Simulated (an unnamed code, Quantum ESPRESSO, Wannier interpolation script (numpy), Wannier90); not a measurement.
**Turning the moments of 1 ML V on Ta(001), 1 substrate layers**

Aim: see how the Hall vector of 1 ML V on Ta(001), 1 substrate layers follows the direction of the moments.

Program: the unnamed code. Level of theory: PBE, plane waves, spinors with spin–orbit coupling; Wannier interpolation. Results are calculated unless marked as measured.

### 1. Set-up

The cell holds 2 atoms: 1 Ta and 1 V. Its edges and angles: a = 3.303 Å, b = 3.303 Å, c = 15.490 Å, α = 90.0°, β = 90.0°, γ = 90.0°. pseudomorphic film on a typed substrate lattice, hard-sphere layer spacings, unrelaxed, 14 A of vacuum. Vacuum lies along c.

 

### 2. The state with spin–orbit coupling, the unnamed code

Without spin–orbit coupling the anomalous Hall conductivity of a collinear magnet vanishes, so the run uses two-component states. It also sets the energy scale for the windows of the Wannier step. With the coupling on, the direction of the moments lowers the symmetry and decides which components may be finite. A path through the zone is solved too, as a test for the model.

Starting order: parallel moments, majority spin along (0.00, 0.00, 1.00).

input.yaml reads:

```yaml
crystal:
  lattice:
    - [3.30256, 0.0, 0.0]
    - [0.0, 3.30256, 0.0]
    - [0.0, 0.0, 15.489875]
  atoms:
    - { symbol: Ta, position: [0.0, 0.0, 0.451908] }
    - { symbol: V, position: [0.5, 0.5, 0.548092], spin: 1.5, spin_axis: [0.0, 0.0, 1.0] }
kpoints:
  mp_grid: { grid: [6, 6, 1] }
  band_path:
    path: [[0.0, 0.0, 0.0], [0.0, 0.5, 0.0], [0.5, 0.5, 0.0], [0.0, 0.0, 0.0]]
    npoints: 15
scf:
  occupations: { method: fermi_dirac, width: 0.05 }
  n_extra_bands: 28
  max_iter: 120
  lower_state_search: "off"
hamiltonian:
  xc: pbe
  pseudopotentials: { kind: nc_fr }
magnetization:
  noncollinear: true
  spin_orbit: true
basis:
  ecutwfc: 910.0
output:
  write_bands: true
  eigenvalues: true
checkpoint:
  write: ck
```

The run is started by

```bash
$ dft run input.yaml --threads 4 --pin off --max-ram 9216MiB --backend cpu --events-out ev --progress --plain --runs-dir out
```

Numbers of over 12 decimals in the logs are rounded to 6 here.

Output:

```text
Warning: basis.ecutwfc = 910 eV is below the records' recommended 1142.878222 eV, and the density's cutoff is lower with it unless basis.ecutrho_ratio is high enough to keep the records' density cutoff: compare with a run at a higher cutoff
scf.n_extra_bands = 28 over 26 filled bands (N_el = 26.0): the run solves 54 bands
Engine: dft, x86_64-unknown-linux-gnu
Pseudopotentials: kind: nc_fr
[...]
k-point 0: bands = [... 22 lower, 0.0816, 0.1880, 0.2381, 0.3164, 0.4512, 1.0919, 1.2746, 1.5436, ... 24 higher]
  k-point 1: bands = [... 22 lower, 0.0134, 0.0423, 0.1111, 0.2375, 0.6599, 0.8920, 1.3168, 1.4514, ... 24 higher]
  k-point 2: bands = [... 22 lower, -0.3096, -0.2606, -0.1473, -0.0270, 0.7294, 0.9263, 1.1085, 1.5216, ... 24 higher]
  k-point 9: bands = [... 22 lower, -0.5155, -0.3296, 0.8051, 0.9032, 1.3509, 1.6089, 1.7713, 1.9721, ... 24 higher]
[key lines of the parts left out:]
SCF converged after 19 iterations
Magnetization: |M| = 1.5845 μB,  M = (+0.0000, +0.0000, +1.5845) μB
Free energy (F): -3779.500268 eV
Fermi energy:    0.469353 eV
```

The job ended after 48 s (4 threads of Intel Xeon Platinum 8375C at 2.90GHz (Ice Lake), shared host; peak memory 2.1 GiB).

Read from the output:

* Fermi energy: 0.4694 eV
* magnetization: 1.584 μB

The run ends ferromagnetic, in the typed pattern.

The cutoff lies under the one recommended for these potentials, to save time; total energies need not be converged at it.

### 3. The Wannier set

The dense sums are done on a tight-binding model made from this coarse mesh. The frozen window covers the Fermi energy, where the model has to be best; the outer window reaches high to give the trial orbitals states to project on.

Trial orbitals: Ta 6s, Ta 6p, Ta 5d, V 4s, V 4p and V 3d (36 spinor functions). The windows are counted from the Fermi energy of the run before: outer to 38.0 eV above it, frozen to 3.0 eV.

input.yaml, the sections that differ from step 2:

```yaml
kpoints:
  mp_grid: { grid: [6, 6, 1] }
checkpoint:
  read: ck
  post_process_only: true
output:
  wannier:
    kmesh: [4, 4, 1]
    projections:
      - { species: Ta, l: s, shell: 6 }
      - { species: Ta, l: p, shell: 6 }
      - { species: Ta, l: d, shell: 5 }
      - { species: V, l: s, shell: 4 }
      - { species: V, l: p, shell: 4 }
      - { species: V, l: d, shell: 3 }
    seedname: w
    disentanglement: { window: [-5.14, 38.47], frozen_window: [-5.14, 3.47] }
# crystal, scf, hamiltonian, magnetization, basis: as in step 2
```

Output:

```text
[...]
Ta: the file doesn't list 6p, so it is added from the neutral free atom
V: the file doesn't list 4p, so it is added from the neutral free atom
[...]
Crystal: 2 atoms, lattice volume = 168.947 Å³
Basis set: ecut = 910 eV, 10529 PW (Γ)
Bands: 54, of which v1, the nominal top of the filled ones, is band 26 counted from 1 (25 counted from 0)
Symmetry: 4 space group operations + 4 with time reversal
[...]
--- Band table (eV; the first three rows and the last of 10) ---
  k-point 0: bands = [... 22 lower, 0.0816, 0.1880, 0.2381, 0.3164, 0.4512, 1.0919, 1.2746, 1.5436, ... 24 higher]
  k-point 1: bands = [... 22 lower, 0.0134, 0.0423, 0.1111, 0.2375, 0.6599, 0.8920, 1.3168, 1.4514, ... 24 higher]
  k-point 2: bands = [... 22 lower, -0.3096, -0.2606, -0.1473, -0.0270, 0.7294, 0.9263, 1.1085, 1.5216, ... 24 higher]
  k-point 9: bands = [... 22 lower, -0.5155, -0.3296, 0.8051, 0.9032, 1.3509, 1.6089, 1.7713, 1.9721, ... 24 higher]
[key lines of the parts left out:]
Magnetization: |M| = 1.5845 μB,  M = (+0.0000, -0.0000, +1.5845) μB
Free energy (F): -3779.500268 eV
Fermi energy:    0.469353 eV
```

The job ended after 2.2 min (4 threads; peak memory 5.1 GiB).

The run warns that some states missed the solver's threshold; the test on the path below shows whether that reached the model.

The run wrote the overlaps, projections and energies for the next step.

### 4. Berry-phase sums

Now the model is summed over the zone. Several meshes show the convergence; the finer ones use the symmetry of the state to skip equivalent points.

A script picks the subspace from the projections, lowers the spread by a short descent, and takes spin and orbital operators from the orthonormalised projections. Pairs of states closer than 0.02 eV are damped in the spin and orbital sums (the key broadening serves the optics alone). Meshes are rounded to multiples of the Wannier mesh, and the results are averaged over the point group, which imposes its zeros and equalities. The tops of the windows are set anew from the energies on the Wannier mesh. The cell holds 15.5 Å along the normal, vacuum included. Logs give S/cm of that cell; tables and results give the sheet's conductance, and components with a current or field along the normal have no meaning. The axis is that of the majority spin, which the programs print as a positive magnetization.

berry.in reads:

```
seed = w
model = projections
fermi_energy = 0.46935
temperature = 200
threads = 4
electrons = 10
moments = -0.000 -0.000 -0.300  0.000 0.000 1.799
meshes = 48 48 1  104 104 1  160 160 1
reduce_mesh = true
outer_window = -5.14 38.38
frozen_window = -5.14 3.47
subspace_iterations = 15
spread_steps = 150
start = atomic
broadening = 0.05
plane = -0.5 -0.5 -0.0  1 0 0  0 1 0
plane_points = 61
node_window = 0.2
node_mesh = 14
tight_binding_limit = true
bands_file = bands.tsv
path = 0 0 0  0 0.5 0  0.5 0.5 0  0 0 0
check_window = 1.5
```

The run is started by

```bash
$ python berry.py berry.in
```

Output:

```text
Wannier interpolation of Berry-phase quantities

 bands 230, functions 36, k-points 16 (4 4 1), neighbours 6
 states in the outer window: 185 to 213; frozen: 20 to 22
 subspace: Omega_I = 35.6941 A^2 after 15 iterations; least singular value of the projections 1.09e-01; spread descent 41 steps; share on the trial orbitals 0.9562
 total spread 50.2687 A^2
   n      centre (A)                     spread (A^2)
   1    0.0000    0.0000    7.8147     1.2559
   2    0.0000    0.0000    7.8099     1.2932
   3    0.0000    0.0000    5.6380     1.7906
   4    0.0000    0.0000    5.6290     1.7751
   5    0.0000    0.0000    6.4063     1.9833
   6    0.0000    0.0000    6.3847     1.9840
[...]
sums are averaged over 8 operations of the point group (4 with time reversal)
 Fermi level of the model for 10 electrons at 200 K: 0.4952 eV (+26 meV from the typed one)

 bands on the path within 1.5 eV of the Fermi level: miss against the run's own, r.m.s. 23.9 meV, largest 128 meV (980 levels)
 model ready after 6 s

 anomalous Hall conductivity at the Fermi level (S/cm)
   mesh            T = 0: yz          zx          xy    |  T: yz          zx          xy       seconds   points summed
   48   48    1          0.0         0.0      -166.9  |         0.0         0.0      -125.5       1.3      2304
  104  104    1          0.0         0.0       -81.2  |         0.0         0.0      -110.6       1.0      1680
  160  160    1          0.0         0.0       -94.5  |         0.0         0.0      -109.2       2.1      3696
 mesh 48 48 1: spin Hall z:xy x:yz y:zx     -30.1      -3.4     -37.3; orbital    1163.8      83.9     553.4; Nernst   0.000   0.000  -0.826
 mesh 104 104 1: spin Hall z:xy x:yz y:zx     -27.1      -3.6     -37.0; orbital    1169.5      84.3     552.4; Nernst   0.000   0.000  -0.966
 mesh 160 160 1: spin Hall z:xy x:yz y:zx     -26.6      -3.6     -37.0; orbital    1169.5      84.3     552.3; Nernst   0.000   0.000  -0.953
 without the off-diagonal position elements, mesh 104 104 1, at T:         0.0         0.0      -113.4
 largest part removed by the averaging on the shifted mesh 48 48 1 (noise of model and mesh): ahc 0, shc 1, ohc 9

 at the Fermi level, T = 200 K: states below 10.000, density of states 1.577 /eV a cell
 anomalous Nernst conductivity yz zx xy (A/(m K)):     0.000     0.000    -0.953
 plasma energies xx yy zz (eV):    1.878    1.878    0.000
 spin moment of the model (muB):    0.000    0.000    1.643
 orbital moment about the atoms (muB):   0.0000   0.0000  -0.0440
 spin Hall conductivity ((hbar/e) S/cm); rows current, columns field
   x         0.0        0.0        0.0
             0.0        0.0       -3.6
             0.0       37.0        0.0
   y         0.0        0.0        3.6
             0.0        0.0        0.0
           -37.0        0.0        0.0
   z         0.0      -26.6        0.0
            26.6        0.0        0.0
             0.0        0.0        0.0
 orbital (atom-centred) Hall conductivity ((hbar/e) S/cm); rows current, columns field
   x         0.0        0.0        0.0
             0.0        0.0       84.3
             0.0     -552.3        0.0
   y         0.0        0.0      -84.3
             0.0        0.0        0.0
           552.3        0.0        0.0
   z         0.0     1169.5        0.0
         -1169.5        0.0        0.0
             0.0        0.0        0.0
 Berry curvature dipole D_ab:   0.0000   0.0192   0.0000  -0.0192   0.0000   0.0000   0.0000   0.0000   0.0000

[...]
curvature map on 61 x 61 points: largest |Omega| x y z (A^2)       20.1       20.1      411.7

 touching points of neighbouring bands within 0.2 eV: 0 found (0 s; the search isn't exhaustive)
    k (fractional)              lower band  E-EF (eV)  Chern number

 done after 13 s
```

Wall time 14 s (4 threads); peak memory 0.42 GiB.

Counting electrons on the dense mesh moves the Fermi energy by +26 meV from the typed one; the mesh and smearing of the self-consistent run and the miss of the model all enter. All sums of the script use the moved value.

The model follows the run's bands within 1.5 eV of the Fermi energy to 24 meV r.m.s. and 128 meV at worst, inside the 50 and 400 meV that were set as limits.

On the meshes from coarse to fine the Hall conductance at 200 K reads -0.502, -0.442 and -0.437 e²/h. The last step changes it by about 1 %.

On the meshes from coarse to fine the spin Hall component z:xy at 200 K reads -0.120, -0.108 and -0.106 (hbar/e) e²/h. The value is small, and the last step changes it by about 0.002.

T = 200 K, mesh [160, 160, 1]. Anomalous Hall conductivity, xy against shift of the Fermi energy, zero at the neutral filling:

```tsv
shift of the Fermi energy (eV)	anomalous Hall conductivity, xy (e²/h)
-1.50	-0.016
-1.35	-1.27
-1.20	0.126
-1.05	-1.65
-0.95	-1.61
-0.80	-1.97
-0.65	0.573
-0.50	1.11
-0.35	1.24
-0.20	-1.59
-0.05	-0.925
0.00	-0.437
0.05	-0.14
0.20	0.319
0.35	-0.078
0.50	-1.06
0.65	1.21
0.80	2.50
0.95	2.49
1.05	2.19
1.20	0.661
1.35	-0.481
1.50	0.558
```

T = 200 K, mesh [160, 160, 1]. Spin Hall conductivity, z:xy against shift of the Fermi energy, zero at the neutral filling:

```tsv
shift of the Fermi energy (eV)	spin Hall conductivity, z:xy ((hbar/e) e²/h)
-1.50	0.122
-1.35	-0.164
-1.20	0.16
-1.05	0.339
-0.95	0.799
-0.80	0.827
-0.65	0.539
-0.50	-0.381
-0.35	-0.535
-0.20	0.498
-0.05	0.091
0.00	-0.106
0.05	-0.12
0.20	-0.142
0.35	-0.098
0.50	0.136
0.65	0
0.80	0.015
0.95	-0.612
1.05	0.743
1.20	0.241
1.35	-0.481
1.50	-0.02
```

### 5. The state with spin–orbit coupling, the unnamed code

The moments are set along another axis, and the chain is run anew.

Starting order: parallel moments, majority spin along (1.00, 0.00, 0.00).

input.yaml, the sections that differ from step 3:

```yaml
crystal:
  lattice:
    - [3.30256, 0.0, 0.0]
    - [0.0, 3.30256, 0.0]
    - [0.0, 0.0, 15.489875]
  atoms:
    - { symbol: Ta, position: [0.0, 0.0, 0.451908] }
    - { symbol: V, position: [0.5, 0.5, 0.548092], spin: 1.5, spin_axis: [1.0, 0.0, 0.0] }
kpoints:
  mp_grid: { grid: [6, 6, 1] }
  band_path:
    path: [[0.0, 0.0, 0.0], [0.0, 0.5, 0.0], [0.5, 0.5, 0.0], [0.0, 0.0, 0.0]]
    npoints: 15
output:
  write_bands: true
  eigenvalues: true
checkpoint:
  write: ck
# scf, hamiltonian, magnetization, basis: as in step 3
```

The run is started by

```bash
$ dft run input.yaml --threads 4 --pin off --max-ram 9216MiB --backend cpu --events-out ev --progress --plain --runs-dir out
```

Output:

```text
[...]
Crystal: 2 atoms, lattice volume = 168.947 Å³
Basis set: ecut = 910 eV, 10529 PW (Γ)
Bands: 54, of which v1, the nominal top of the filled ones, is band 26 counted from 1 (25 counted from 0)
Symmetry: 2 space group operations + 2 with time reversal
[...]
k-points: 24 of 36
[...]
k-point 0: bands = [... 22 lower, 0.0803, 0.1853, 0.2700, 0.2741, 0.4599, 1.0990, 1.2485, 1.5514, ... 24 higher]
  k-point 1: bands = [... 22 lower, -0.0207, 0.0145, 0.0883, 0.2597, 0.7053, 0.9165, 1.3687, 1.4018, ... 24 higher]
  k-point 2: bands = [... 22 lower, -0.2861, -0.2667, -0.2129, -0.0518, 0.6965, 0.9480, 1.1484, 1.5403, ... 24 higher]
  k-point 23: bands = [... 22 lower, -0.6185, -0.0783, 0.1084, 0.3543, 0.7191, 1.0707, 1.4249, 1.6210, ... 24 higher]
[key lines of the parts left out:]
SCF converged after 19 iterations
Magnetization: |M| = 1.5734 μB,  M = (+1.5734, -0.0000, +0.0000) μB
Free energy (F): -3779.498572 eV
Fermi energy:    0.463842 eV
```

Elapsed: 84 s, on 4 threads; peak memory 2.3 GiB.

Read from the output:

```yaml
fermi_energy: 0.4638 eV
magnetization: 1.573 μB
```

The run ends ferromagnetic, in the typed pattern.

(Continued in part 2 of 2.)

[Logs and program files are shortened in this print: banners, set-up blocks, solver, clock and traceback lines can be left out without a mark of their own.]

[Logs are printed without paths, hosts, clocks, repeated set-up lines and the standing remarks that a program may print on its own settings, such as how far it seeks lower states.]

[Hosts, paths, dates, database ids (printed as entryN), source tags and the programs' standing remarks are cut or masked in the printed files.]

[Where a cell is said to come from a database of computed structures, the database is the Materials Project.]

[Lattice constants of own cells that a recipe calls measured were typed without a cited source.]

[This study's Quantum ESPRESSO runs used version 7.5.]
